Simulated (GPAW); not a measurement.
# Y2COS MXene monolayer in an electric field

Aim: the dipole that a field along the normal induces in Y2COS MXene monolayer.

Method: GPAW, PAW setups; layer in a repeated cell with vacuum, relaxation of atoms and in-plane cell, in the first sound run; inputs show where later runs differ, in GPAW 26.7.0.

**1. The structure**

The cell holds 5 atoms: 1 S, 2 Y, 1 C and 1 O. Its edges and angles: a = 3.478 Å, b = 3.478 Å, c = 23.897 Å, α = 90.0°, β = 90.0°, γ = 120.0°. Vacuum lies along c.

**2. Relaxing the atoms**

Forces are removed first; all later runs use this geometry.

Contents of run.py:

```python
import json
import numpy as np
from ase import Atoms
from ase.filters import FrechetCellFilter
from ase.optimize import BFGS
from gpaw import GPAW, PW

slab = Atoms(
    ['S', 'Y', 'C', 'Y', 'O'],
    positions=[
        [-0.00000, 2.00789, 9.00000],
        [1.73888, 1.00394, 10.89367],
        [0.00000, 0.00000, 12.26590],
        [-0.00000, 2.00789, 13.63814],
        [1.73888, 1.00394, 14.89722]],
    cell=[[3.47776, 0.0, 0.0], [-1.73888, 3.01183, 0.0], [0.0, 0.0, 23.8972]],
    pbc=[True, True, True])

slab.calc = GPAW(mode=PW(600), xc='PBE', kpts={'size': (9, 9, 1), 'gamma': True},
                 occupations={'name': 'fermi-dirac', 'width': 0.05}, nbands='160%',
                 convergence={'density': 1e-05}, maxiter=200,
                 symmetry={'tolerance': 1e-3}, txt='slab.txt')
result = {}
# The in-plane cell is free; stress needs a cell that repeats along all three vectors
path = []
opt = BFGS(FrechetCellFilter(slab, mask=[1, 1, 0, 0, 0, 1]), maxstep=0.2)
opt.attach(lambda: path.append((slab.get_potential_energy(), slab.positions.tolist(), slab.get_forces().tolist())))
result['relaxed'] = bool(opt.run(fmax=0.02, steps=45))
result['path'] = path
result['cell'] = slab.cell.tolist()
print('in-plane lattice', slab.cell.cellpar().round(4)[[0, 1, 5]])
energy = slab.get_potential_energy()
fermi = slab.calc.get_fermi_level()
v = slab.calc.get_electrostatic_potential().mean((0, 1)) - fermi
n = slab.calc.get_pseudo_density().mean((0, 1))
L = slab.cell[2, 2]
z = np.arange(len(v)) * L / len(v)
low, high = slab.positions[:, 2].min(), slab.positions[:, 2].max()
below, above = np.interp([low - 6.8, high + 6.8], z, v)
slopes = [np.interp(x, z, np.gradient(v, z)) for x in (low - 6.8, high + 6.8)]
eps = np.array([[slab.calc.get_eigenvalues(k, s) for k in range(len(slab.calc.get_ibz_k_points()))]
                for s in range(slab.calc.get_number_of_spins())]) - fermi
top, bottom = eps[eps < 0].max(), eps[eps > 0].min()
dipole = slab.get_dipole_moment()[2]
print(f'energy {energy:.4f} eV, Fermi level {fermi:.4f} eV, dipole {dipole:.5f} e A')
print(f'potential 6.8 A off the faces, from the Fermi level: lower {below:.4f} eV, upper {above:.4f} eV')
print(f'slope of the potential there: lower {slopes[0]:.5f}, upper {slopes[1]:.5f} eV/A')
print(f'nearest levels on the mesh: {top:.4f} and {bottom:.4f} eV')
print('magnetic moment', round(slab.get_magnetic_moment(), 3))
result.update(energy=energy, fermi=fermi, dipole=dipole, below=below, above=above, slopes=slopes, edges=[top, bottom],
              z=z.tolist(), v=v.tolist(), n=n.tolist(), positions=slab.positions.tolist(),
              forces=slab.get_forces(apply_constraint=False).tolist(), moments=slab.get_magnetic_moments().tolist())
json.dump(result, open('result.json', 'w'))
```

On the command line:

```bash
$ OMP_NUM_THREADS=1 OPENBLAS_NUM_THREADS=1 python run.py
```

The program printed:

```text
Step          Energy          fmax
BFGS:    0      -32.374872        5.483989
BFGS:    1      -32.964055        4.415714
BFGS:    2      -33.860908        1.177619
BFGS:    3      -33.942989        0.652983
BFGS:    4      -33.959609        0.580371
BFGS:    5      -34.035772        0.241009
BFGS:    6      -34.045082        0.218307
BFGS:    7      -34.048497        0.166185
BFGS:    8      -34.052271        0.160742
BFGS:    9      -34.057905        0.190487
BFGS:   10      -34.062166        0.146943
BFGS:   11      -34.063638        0.111125
BFGS:   12      -34.063844        0.074002
BFGS:   13      -34.063978        0.046725
BFGS:   14      -34.064204        0.035571
BFGS:   15      -34.064432        0.022864
BFGS:   16      -34.064568        0.017814
in-plane lattice [  3.6084   3.6084 120.    ]
energy -34.0463 eV, Fermi level -2.1239 eV, dipole 0.14287 e A
potential 6.8 A off the faces, from the Fermi level: lower 6.2396 eV, upper 5.7797 eV
slope of the potential there: lower 0.09601, upper 0.09598 eV/A
nearest levels on the mesh: -0.0025 and 0.1698 eV
magnetic moment 0.0
```

Wall time 23 min (1 thread of Arm Neoverse V1, shared host); peak memory 0.68 GiB.

Numbers from this step:

```yaml
dipole_along_the_normal: 0.1429 e·Å
levels_nearest_the_fermi_level_on_the_mesh: -0.002504, 0.1698 eV from the Fermi level
```

The electrostatic potential energy of an electron (without an applied field's), less the Fermi level, planar mean oscillates, so the rows of the table below give means over windows of 1 Å about each position, cut where the curve ends. Its maxima inside the range that stand out by 2 % of the span (Å: eV): 6.9: 6.65, 9.8: -2.78, 11.7: -3.03, 12.8: 0.341. Its minima: 9.1: -12.4, 10.8: -16.0, 12.1: -6.33, 14.0: -16.6.

Electrostatic potential energy of an electron (without an applied field's), less the Fermi level, planar mean against z; means over each step:

```
z (Å)  electrostatic potential energy of an electron (without an applied field's), less the Fermi level, planar mean (eV)
    0                                                                                                                6.04
    1                                                                                                                6.11
    2                                                                                                                6.21
    3                                                                                                                6.30
    4                                                                                                                6.40
    5                                                                                                                6.49
    6                                                                                                                6.59
    7                                                                                                                6.62
    8                                                                                                                5.19
    9                                                                                                               -7.25
   10                                                                                                               -5.63
   11                                                                                                               -11.7
   12                                                                                                               -4.27
   13                                                                                                               -1.96
   14                                                                                                               -14.3
   15                                                                                                               -3.71
   16                                                                                                                4.81
   17                                                                                                                5.33
   18                                                                                                                5.45
   19                                                                                                                5.54
   20                                                                                                                5.64
   21                                                                                                                5.74
   22                                                                                                                5.83
   23                                                                                                                5.93
```

The pseudo valence density, planar mean by z:

z (Å), pseudo valence density, planar mean (e/Å³) and a bar:
```
        5      0.000 
        6      0.000 
        7      0.003 
        8      0.062 ##
        9      0.320 ##########
       10      0.343 ###########
       11      0.706 #######################
       12      0.350 ###########
       13      0.206 #######
       14      0.931 ##############################
       15      0.456 ###############
       16      0.017 #
       17      0.001 
       18      0.000
```

The relaxation lowered the energy of the cell by 1.70 eV (energies extrapolated to zero smearing; the optimiser's log prints free energies). The largest force left on a free atom is 0.018 eV/Å.

**3. The slab's potential**

With the geometry fixed, the planar mean of the potential gives the vacuum level on each side.

This step: GPAW, PAW setups; slab in vacuum (GPAW 26.7.0).

The cell differs from the one that the last finished run ended in (c 23.897 → 23.508 Å).

run.py: that of step 2 with these lines changed.

```diff
@@ -3,4 +3,2 @@
 from ase import Atoms
-from ase.filters import FrechetCellFilter
-from ase.optimize import BFGS
 from gpaw import GPAW, PW
@@ -10,23 +8,16 @@
     positions=[
-        [-0.00000, 2.00789, 9.00000],
-        [1.73888, 1.00394, 10.89367],
-        [0.00000, 0.00000, 12.26590],
-        [-0.00000, 2.00789, 13.63814],
-        [1.73888, 1.00394, 14.89722]],
-    cell=[[3.47776, 0.0, 0.0], [-1.73888, 3.01183, 0.0], [0.0, 0.0, 23.8972]],
-    pbc=[True, True, True])
+        [-0.00000, 2.08332, 9.00000],
+        [1.80420, 1.04165, 10.63945],
+        [0.00000, 0.00000, 12.01951],
+        [-0.00000, 2.08332, 13.82402],
+        [1.80420, 1.04165, 14.50796]],
+    cell=[[3.6084, -0.0, 0.0], [-1.8042, 3.12497, 0.0], [0.0, 0.0, 23.508]],
+    pbc=[True, True, False])
 
-slab.calc = GPAW(mode=PW(600), xc='PBE', kpts={'size': (9, 9, 1), 'gamma': True},
+slab.calc = GPAW(mode=PW(500), xc='PBE', kpts={'size': (9, 9, 1), 'gamma': True},
                  occupations={'name': 'fermi-dirac', 'width': 0.05}, nbands='160%',
                  convergence={'density': 1e-05}, maxiter=200,
+                 poissonsolver={'dipolelayer': 'xy'},
                  symmetry={'tolerance': 1e-3}, txt='slab.txt')
 result = {}
-# The in-plane cell is free; stress needs a cell that repeats along all three vectors
-path = []
-opt = BFGS(FrechetCellFilter(slab, mask=[1, 1, 0, 0, 0, 1]), maxstep=0.2)
-opt.attach(lambda: path.append((slab.get_potential_energy(), slab.positions.tolist(), slab.get_forces().tolist())))
-result['relaxed'] = bool(opt.run(fmax=0.02, steps=45))
-result['path'] = path
-result['cell'] = slab.cell.tolist()
-print('in-plane lattice', slab.cell.cellpar().round(4)[[0, 1, 5]])
 energy = slab.get_potential_energy()
```

The program printed:

```text
energy -33.6837 eV, Fermi level -2.0433 eV, dipole 0.10154 e A
potential 6.8 A off the faces, from the Fermi level: lower 6.8049 eV, upper 5.1750 eV
slope of the potential there: lower -0.00019, upper 0.00045 eV/A
nearest levels on the mesh: -0.0029 and 0.1720 eV
magnetic moment 0.0
```

Wall time 63 s (1 thread); peak memory 0.28 GiB.

Numbers from this step:

```yaml
dipole_along_the_normal: 0.1015 e·Å
levels_nearest_the_fermi_level_on_the_mesh: -0.002887, 0.1720 eV from the Fermi level
upper_work_function: 5.175 eV
lower_work_function: 6.805 eV
```

Electrostatic potential energy of an electron (without an applied field's), less the Fermi level, planar mean against z:

```
z (Å)  electrostatic potential energy of an electron (without an applied field's), less the Fermi level, planar mean (eV)
  0.0                                                                                                                5.99
  0.5                                                                                                                6.80
  1.0                                                                                                                6.80
  1.5                                                                                                                6.80
  2.0                                                                                                                6.80
  2.5                                                                                                                6.80
  3.0                                                                                                                6.80
  3.5                                                                                                                6.80
  4.0                                                                                                                6.80
  4.5                                                                                                                6.80
  5.0                                                                                                                6.80
  5.5                                                                                                                6.80
  6.0                                                                                                                6.80
  6.5                                                                                                                6.79
  7.0                                                                                                                6.74
  7.5                                                                                                                6.47
  8.0                                                                                                                5.13
  8.5                                                                                                              -0.950
  9.0                                                                                                               -12.4
  9.5                                                                                                               -4.12
 10.0                                                                                                               -5.16
 10.5                                                                                                               -15.0
 11.0                                                                                                               -10.8
 11.5                                                                                                               -3.16
 12.0                                                                                                               -6.22
 12.5                                                                                                              -0.213
 13.0                                                                                                               -1.78
 13.5                                                                                                               -11.7
 14.0                                                                                                               -16.0
 14.5                                                                                                               -12.1
 15.0                                                                                                               0.405
 15.5                                                                                                                4.23
 16.0                                                                                                                4.97
 16.5                                                                                                                5.13
 17.0                                                                                                                5.16
 17.5                                                                                                                5.17
 18.0                                                                                                                5.17
 18.5                                                                                                                5.17
 19.0                                                                                                                5.17
 19.5                                                                                                                5.17
 20.0                                                                                                                5.17
 20.5                                                                                                                5.17
 21.0                                                                                                                5.17
 21.5                                                                                                                5.18
 22.0                                                                                                                5.17
 22.5                                                                                                                5.18
 23.0                                                                                                                5.18
```

Pseudo valence density, planar mean against z:

z (Å), pseudo valence density, planar mean (e/Å³) and a bar:
```
      5.5      0.000 
      6.0      0.000 
      6.5      0.001 
      7.0      0.004 
      7.5      0.020 #
      8.0      0.095 ###
      8.5      0.282 #########
      9.0      0.318 ##########
      9.5      0.362 ############
     10.0      0.378 ############
     10.5      0.763 ########################
     11.0      0.578 ##################
     11.5      0.344 ###########
     12.0      0.346 ###########
     12.5      0.264 ########
     13.0      0.224 #######
     13.5      0.600 ###################
     14.0      0.941 ##############################
     14.5      0.846 ###########################
     15.0      0.303 ##########
     15.5      0.055 ##
     16.0      0.011 
     16.5      0.002 
     17.0      0.001 
     17.5      0.000 
     18.0      0.000
```

Force by atom:

```
atom  x (eV/Å)  y (eV/Å)  z (eV/Å)    size
  S1    0.0000    0.0000    0.0213  0.0213
  Y2    0.0000    0.0000    0.0000  0.0000
  C3    0.0000    0.0000    0.0194  0.0194
  Y4    0.0000    0.0000   -0.0529  0.0529
  O5    0.0000    0.0000   -0.0376  0.0376
```

The potential is flat to 4.5e-4 eV/Å where it is read, so the vacuum is wide enough.

(Part 1 of 3 ends here.)

[Logs are printed without paths, hosts, clocks, repeated set-up lines and the standing remarks that a program may print on its own settings, such as how far it seeks lower states.]

[Hosts, paths, dates, database ids (printed as entryN), source tags and the programs' standing remarks are cut or masked in the printed files.]
